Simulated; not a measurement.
## In2STe bilayer, AB: dipole of the cell against applied field, fitted and tested on a withheld row

System: In2STe bilayer, AB, 2 Te, 4 In and 2 S in the cell. Cell as run: a = 4.102, b = 4.102, c = 31.721 Å, angles 90.0, 90.0, 120.0°, 8 atoms. From the study “In2STe bilayer (AB) in a perpendicular field”.

Method: plane-wave DFT, PBE-D3(BJ), built-in PAW; response to a field along the normal, atoms held. The program's warnings: xc potential rough in thin density. Semilocal functionals give gaps that are too small, and excitons are not included. The field series itself is without spin-orbit coupling.

Results; the value marked ? is withheld:

| applied field (V/Å) | dipole of the cell (e·Å) |
| --- | --- |
| -0.2 | -0.3065 |
| -0.1 | -0.1869 |
| 0 | -0.0672 |
| 0.1 | ? |
| 0.2 | 0.1728 |
| 0.35 | 0.3536 |

Choose a law, fit it, and give the withheld dipole of the cell (applied field = 0.1 V/Å).

**Law.** In a weak field the induced dipole is proportional to the field, so the points should lie on a straight line whose intercept is the permanent dipole. In symbols, p = c0 + c1 F, with dipole of the cell in e·Å.

**Fit.** Least squares on 5 rows: the means are 0.05 for F and -0.00684 for the value; the sums about the means are Sxx = 0.2 and Sxy = 0.24002. So c1 = Sxy/Sxx = 1.2001 and c0 = -0.00684 − c1 × 0.05 = -0.066845.

| applied field (V/Å) | computed | fit | computed − fit |
| --- | --- | --- | --- |
| -0.2 | -0.3065 | -0.30686 | 0.00037 |
| -0.1 | -0.1869 | -0.18685 | -0.00005 |
| 0 | -0.0672 | -0.06685 | -0.00035 |
| 0.2 | 0.1728 | 0.17318 | -0.00038 |
| 0.35 | 0.3536 | 0.35319 | 0.00041 |

The slope, 1.2 e Å²/V, is the response of the cell; times 14.40 eV Å it is a polarisability volume α of 17.3 Å³. Over the cell's area of 14.57 Å², 4πα/A = 14.9 Å, which in a slab model is d (1 − 1/ε).

**Prediction.** At applied field = 0.1 V/Å the law predicts 0.05317 e·Å. The computed value is 0.0527 e·Å, 0.00047 below the prediction. The row lies between fitted rows, so this is an interpolation. The miss is 1.4 times the rms residual of the fit, 0.00034.

Wall times in the study that this comes from, which may hold more runs than are used here (PBE-D3(BJ), In2TeS, 8 atoms, k-mesh 12×12×1, cutoff 420 eV), all on 8 threads of Intel Xeon at 2.60GHz (Ice Lake), shared host:

| run | runs | wall time |
| --- | --- | --- |
| SCF, bands and DOS | 2 | 19 to 21 s each |
| SCF and bands | 4 | 12 to 14 s each |

[Hosts, paths, dates, database ids (printed as entryN), source tags and the programs' standing remarks are cut or masked in the printed files.]

[Maps of the electrostatic potential energy from the program leave out the sawtooth potential of an applied field or a dipole correction, so their vacuum need not be flat; planar profiles and work functions include it.]
